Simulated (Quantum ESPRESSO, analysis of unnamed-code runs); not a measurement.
# Plane-wave cutoff error of the highest local mode (C) at negatively charged boron on silicon in 3C-SiC

## Why I want a rule

A defect mode costs many force calculations, because each atom near the defect has to be displaced both ways along each coordinate. A lower plane-wave cutoff makes all of them cheaper. The total energy at that cutoff comes from a single relaxation, so I'd like to read the frequency error from the energy error.

My test case is boron on a silicon site in cubic SiC, charge −1, in a supercell of 54 sites. The extra electron fills the acceptor level, so I expect no change of occupation between cutoffs. I withhold the frequency at 422 eV, keep the energy there, and ask what a proportional rule gives.

## From the missing waves to a straight line

I start from the Kohn–Sham equation in atomic units, $H\psi_i=\varepsilon_i\psi_i$, and split the plane waves at $G_c$, where $G_c^2/2$ is the cutoff. For a wave beyond it, the equation reads

$$\sum_{G'>G_c}\langle G|H|G'\rangle c_{G'}+\langle G|H|\psi_i\rangle=\varepsilon_i c_G ,$$

with $\psi_i$ the state found inside the cutoff. At large $G$ the kinetic energy dominates, so I keep only $G^2/2$ in the first term:

$$c_G=-\frac{\langle G|H|\psi_i\rangle}{G^2/2-\varepsilon_i}.$$

I also hold the self-consistent potential fixed, since rapid density ripples produce little Hartree potential. With ultrasoft potentials $H$ in the coupling becomes $H-\varepsilon_iS$, where $S$ is the overlap operator; the form stays the same. With occupations $f_i$, the truncated energy lies above the complete-basis energy by

$$T=\sum_i f_i\sum_{G>G_c}\frac{|\langle G|H|\psi_i\rangle|^2}{G^2/2-\varepsilon_i}.$$

The large-$G$ part of $H\psi_i$ arises near the nuclei. In a cell of volume $V$ I write the coupling as $V^{-1/2}\sum_a e^{-i\mathbf G\cdot\mathbf R_a}A_{ia}(\mathbf G)$. Cross terms between atoms oscillate with $\mathbf G$, and I drop them. Replacing the sum by $V\int d^3G/(2\pi)^3$, neglecting $\varepsilon_i$ beside $G^2/2$, and calling $w_a(G)$ the angular average of $\sum_i f_i|A_{ia}|^2$, I get

$$T\simeq\sum_a\frac{1}{\pi^2}\int_{G_c}^{\infty}w_a(G)\,dG .$$

For smooth pseudopotentials I take a local exponential, $w_a(G)=w_a(G_c)e^{-\kappa_a(G-G_c)}$. The integral is then

$$T\simeq\sum_a\frac{w_a(G_c)}{\pi^2\kappa_a}.$$

The tail is a sum over atoms and falls quickly with the cutoff.

An atomic tail that merely travels with its atom contributes nothing to a force constant. Only the part that changes with displacement remains. For a mass-weighted mode coordinate $Q$, $\omega^2=\partial^2E/\partial Q^2$, and a small error gives

$$\delta\omega=\frac{1}{2\omega}\frac{\partial^2T}{\partial Q^2}.$$

Now comes the assumption under test: $\partial^2T/\partial Q^2=sT$, with the same $s$ at every cutoff. Let $x$ be the energy per atom above the 789 eV run, $N$ the number of atoms, and $y=\omega/(2\pi c)$ the wavenumber. Then

$$y=a_y+b_yx,\qquad b_y=\frac{sN}{4\pi c\,\omega}.$$

The intercept belongs to 789 eV, not to the complete basis. The host cell was relaxed anew at each cutoff, so the line also assumes that any shift through the lattice constant follows $T$.

## The fit

| quantity | symbol | value | unit | origin |
| --- | --- | --- | --- | --- |
| x at 422 eV (volume per atom 10.498 Å³) | $x_w$ | 5.311 | meV/atom | computed [1] |
| lowest cutoff | $E_1$ | 340 | eV | from the table |
| next cutoff among the rows | $E_2$ | 517 | eV | from the table |
| withheld cutoff | $E_w$ | 422 | eV | setting of the withheld run |
| y at the lowest cutoff | $y_1$ | 808.50 | cm⁻¹ | computed [2] |
| y at the next one | $y_2$ | 805.70 | cm⁻¹ | computed [2] |

[1] Computed: Quantum ESPRESSO 7.5, plane-wave DFT, PBE, GBRV 1.5 PBE potentials; relaxation of all atoms of a defect supercell at fixed charge in a uniform background.

[2] Computed: Quantum ESPRESSO 7.5, plane-wave DFT, PBE, GBRV 1.5 PBE potentials; harmonic modes of the atoms near the defect from central differences of forces, the other atoms held.

Rows of the fit: cutoff, volume per atom of the relaxed host, ground-state energy per atom x over that at 789 eV, and y = highest local mode (C) (computed: Quantum ESPRESSO 7.5, plane-wave DFT, PBE, GBRV 1.5 PBE potentials; harmonic modes of the atoms near the defect from central differences of forces, the other atoms held):

| cutoff (eV) | Ω (Å³) | x (meV/atom) | y (cm⁻¹) |
| --- | --- | --- | --- |
| 340 | 10.456 | 12.32 | 808.5 |
| 517 | 10.489 | 3.15 | 805.7 |
| 612 | 10.491 | 0.84 | 805.4 |
| 789 | 10.494 | 0 | 805.2 |

I use least squares with equal weights. The means are

$$\overline{x}=\frac{12.32+3.15+0.84+0}{4}=4.0775\ \text{meV/atom},$$

$$\overline{y}=\frac{808.5+805.7+805.4+805.2}{4}=806.20\ \text{cm}^{-1}.$$

The sums of deviations are

$$S_{xx}=(12.32-4.0775)^2+(3.15-4.0775)^2+(0.84-4.0775)^2+(0-4.0775)^2=95.91\ (\text{meV/atom})^2,$$

$$\begin{aligned}S_{xy}&=(12.32-4.0775)(808.5-806.20)+(3.15-4.0775)(805.7-806.20)\\&\quad+(0.84-4.0775)(805.4-806.20)+(0-4.0775)(805.2-806.20)\\&=26.09\ (\text{meV/atom})\,\text{cm}^{-1}.\end{aligned}$$

The 340 eV row supplies most of both sums, so it largely sets the slope:

$$b_y=\frac{S_{xy}}{S_{xx}}=\frac{26.09}{95.91}=0.2720\ \text{cm}^{-1}/(\text{meV/atom}),$$

$$a_y=\overline{y}-b_y\overline{x}=806.20-0.2720\times4.0775=805.09\ \text{cm}^{-1}.$$

At 422 eV the known energy error gives

$$y_w=a_y+b_yx_w=805.09+0.2720\times5.311=806.53\ \text{cm}^{-1}.$$

For contrast, I interpolate directly in the cutoff between 340 and 517 eV:

$$y_w^{\rm lin}=y_1+(y_2-y_1)\frac{E_w-E_1}{E_2-E_1}=808.50-2.800\times\frac{82}{177}=807.20\ \text{cm}^{-1}.$$

A chord lies above a convex, falling tail, so this should overestimate an error that follows $T$.

Finally, the slope turns a tolerance of 2 cm⁻¹ into an energy tolerance:

$$x_{\rm tol}=\frac{2}{|b_y|}=\frac{2}{0.2720}=7.4\ \text{meV/atom}.$$

| step | symbol | value | unit |
| --- | --- | --- | --- |
| mean of x over the 4 rows | $\overline{x}$ | 4.0775 | meV/atom |
| sum of squared deviations of x | $S_{xx}$ | 95.91 | meV/atom² |
| mean of y over the rows | $\overline{y}$ | 806.20 | cm⁻¹ |
| sum of products of the deviations of x and y | $S_{xy}$ | 26.09 | meV/atom cm⁻¹ |
| slope of y against x | $b_{y}$ | 0.2720 | cm⁻¹/meV/atom |
| intercept of y | $a_{y}$ | 805.09 | cm⁻¹ |
| y at the withheld cutoff, line in x | $y_w$ | 806.53 | cm⁻¹ |
| y at the withheld cutoff, linear in the cutoff | $y_w^{\rm lin}$ | 807.20 | cm⁻¹ |
| error of the energy that keeps y within 2 cm⁻¹ | $x_{\rm tol}$ | 7.4 | meV/atom |

## Against the withheld run

| quantity | estimate | reference | unit | estimate less reference |
| --- | --- | --- | --- | --- |
| y at the withheld cutoff: line in the energy error against its own runs | 806.53 | 804.90 (a) | cm⁻¹ | +1.6 |
| the same, linear in the cutoff | 807.20 | 804.90 (a) | cm⁻¹ | +2.3 |

(a) Full calculation, as in [2].

The reference is the same kind of PBE calculation, run at 422 eV. The line is 1.6 cm⁻¹ too high and the interpolation in the cutoff 2.3 cm⁻¹ too high. That is small beside the frequency, but the thing being tested is the drift, which is only 3.3 cm⁻¹ between 340 and 789 eV.

The line also gets the sign wrong. It puts the 422 eV frequency above the 789 eV value, whereas the calculation puts it 0.3 cm⁻¹ below. Simply taking the 789 eV value would have been closer. The answer to my question is therefore no: across these runs the frequency error is not proportional to the total-energy error. Which assumption fails is less clear. From 340 to 612 eV the density cutoff was raised together with the plane-wave cutoff, so the energy error need not be purely the tail $T$ of my derivation.

The volumes suggest a reason. Relative to 789 eV, the volume per atom is 0.038 Å³ smaller at 340 eV but 0.004 Å³ larger at 422 eV. Across all five runs, the frequency falls in exactly the order in which the volume rises.

The size fits too. The mode Grüneisen parameter $\gamma$ is defined by $\delta y/y=-\gamma\,\delta\Omega/\Omega$, and for a stiff bond-stretching mode I expect $\gamma$ to be roughly 1. The contraction at 340 eV then raises the mode by about 3 cm⁻¹, nearly the whole drift. The expansion at 422 eV lowers it by about 0.3 cm⁻¹, as found.

I regard the volume as the likely main cause, but isolating it would take modes at one fixed lattice constant. The shift at 422 eV is also only a few units in the last printed digit. If the volume is the cause, the failure makes sense: the relaxed volume responds to how the tail changes with strain, and that need not be a fixed share of the tail itself.

The 340 eV row has a further weakness. Tetrahedral symmetry would make the highest mode one of three with equal frequencies, and y is the top of that group. At 340 eV the three lie further apart than at 422, 517 or 612 eV, though by much less than the drift. A lower group of three, in which the boron moves strongly, is spread at 340 eV by almost as much as y drifts. A uniform change of volume can't split such a group, so something besides the volume acts on the frequencies there. I can't tell how much of it enters the slope, which this row largely sets.

## Rule of thumb

For this mode, the runs at 422, 517 and 612 eV lie no more than 5.311 meV/atom above the 789 eV energy, and their frequencies are within 0.5 cm⁻¹ of that run. I don't keep the 7.4 meV/atom from the fit as a tolerance. It rests on the proportionality that failed, and no run tests the range between 422 and 340 eV. The energy error alone gives neither a bound on the frequency error nor a correction with a sign.

"Local" also needs care. Only the boron and its nearest neighbours move in the calculation, which confines the mode by construction. Its frequency lies among the optical vibrations of the host, so in a lattice free to move I would expect it to mix with them. What I have compared is the cutoff error of the held-atom calculation, not that of a proven localised vibration.

When the cell is relaxed at each cutoff, the volume is worth checking as well, since in these five runs it puts the frequencies in order and the energy does not. With $\gamma$ taken as 1, a volume 0.1% too small would raise this mode by roughly 0.8 cm⁻¹. I made that estimate with the outcome in view, and no separate run tests it. At a fixed lattice constant, with the density cutoff chosen separately, or with other pseudopotentials, the comparison has to be made again.

Measured cost of this study's runs, whether or not they are used above (Quantum ESPRESSO's pw.x, PBE), on shared hosts:

| run | formula | atoms | charge | k-mesh | cutoff | hardware | runs | wall time |
| --- | --- | --- | --- | --- | --- | --- | --- | --- |
| cell relaxation | SiC | 2 | 0 | 8×8×8 | 340.1 eV to 612.3 eV | 4 MPI ranks of Arm Neoverse V1 | 3 | 2.8 to 6 s each |
| relaxation of atoms | Si26BC27 | 54 | -1 | – | 340.1 eV to 612.3 eV | 4 MPI ranks of Arm Neoverse V1 | 3 | 75 s to 3.4 min each |
| SCF | Si26BC27 | 54 | -1 | – | 340.1 eV to 612.3 eV | 4 MPI ranks of Arm Neoverse V1 | 90 | 8.2 to 24 s each |
| cell relaxation | SiC | 2 | 0 | 8×8×8 | 789.1 eV | 4 MPI ranks of Arm Neoverse N1 | 1 | 14 s |
| relaxation of atoms | Si26BC27 | 54 | -1 | – | 789.1 eV | 4 MPI ranks of Arm Neoverse N1 | 1 | 7.2 min |
| SCF | Si26BC27 | 54 | -1 | – | 789.1 eV | 4 MPI ranks of Arm Neoverse N1 | 30 | 47 to 51 s each |
| cell relaxation | SiC | 2 | 0 | 8×8×8 | 421.8 eV | 4 MPI ranks of Arm Neoverse V2 | 1 | 3.5 s |
| relaxation of atoms | Si26BC27 | 54 | -1 | – | 421.8 eV | 4 MPI ranks of Arm Neoverse V2 | 1 | 85 s |
| SCF | Si26BC27 | 54 | -1 | – | 421.8 eV | 4 MPI ranks of Arm Neoverse V2 | 30 | 9.7 to 10 s each |
